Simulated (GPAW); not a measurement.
Entries from a set of simulations; values are calculated unless marked as measured.

```xyz
7
Lattice="2.982 0.000 0.000 -1.491 2.583 0.000 0.000 0.000 21.574" Properties=species:S:1:pos:R:3 subject="MoGe2N4 monolayer: work function by functional and basis" method="GPAW, PAW setups; slab in vacuum (and 2 further levels or steps)" program="GPAW 26.7.0" settings_of_one_run="mode pw, cutoff 500 eV, PBE, k mesh (12, 12), fermi-dirac smearing, smearing width 0.05 eV, nbands 200, dipole on, probe 4.8 Å, vac 7 Å" cost="10 runs, 29 min in all on 1 thread of Arm Neoverse V2, shared host (the runs of this entry)" notes="Work functions of a gapped slab move with the place of the Fermi level in the gap; over the runs without a planted fault the highest filled level on the mesh lies 5.66 (RPBE) to 6.40 eV (vdW-DF2) under the upper vacuum level. The layer’s cell and atoms come from the relaxation; spin-orbit coupling and temperature are left out." work_function_both_faces_fermi_level_placed_in_the_gap_by_the_smearing="5.11 eV" ionisation_energy_from_the_upper_face_highest_filled_level_on_the_mesh="5.81 eV" electron_affinity_from_the_upper_face_lowest_empty_kohn_sham_level_on_the_mesh="4.47 eV" dipole_along_the_normal="0.0012 e Å, near the numerical noise"
N     0.000    0.000    7.000
Ge    0.000    1.722    7.673
N     0.000    1.722    9.564
Mo    0.000    0.000   10.787
N     0.000    1.722   12.010
Ge    0.000    1.722   13.901
N     0.000    0.000   14.574
```

[Logs are printed without paths, hosts, clocks, repeated set-up lines and the standing remarks that a program may print on its own settings, such as how far it seeks lower states.]

[Hosts, paths, dates, database ids (printed as entryN), source tags and the programs' standing remarks are cut or masked in the printed files.]
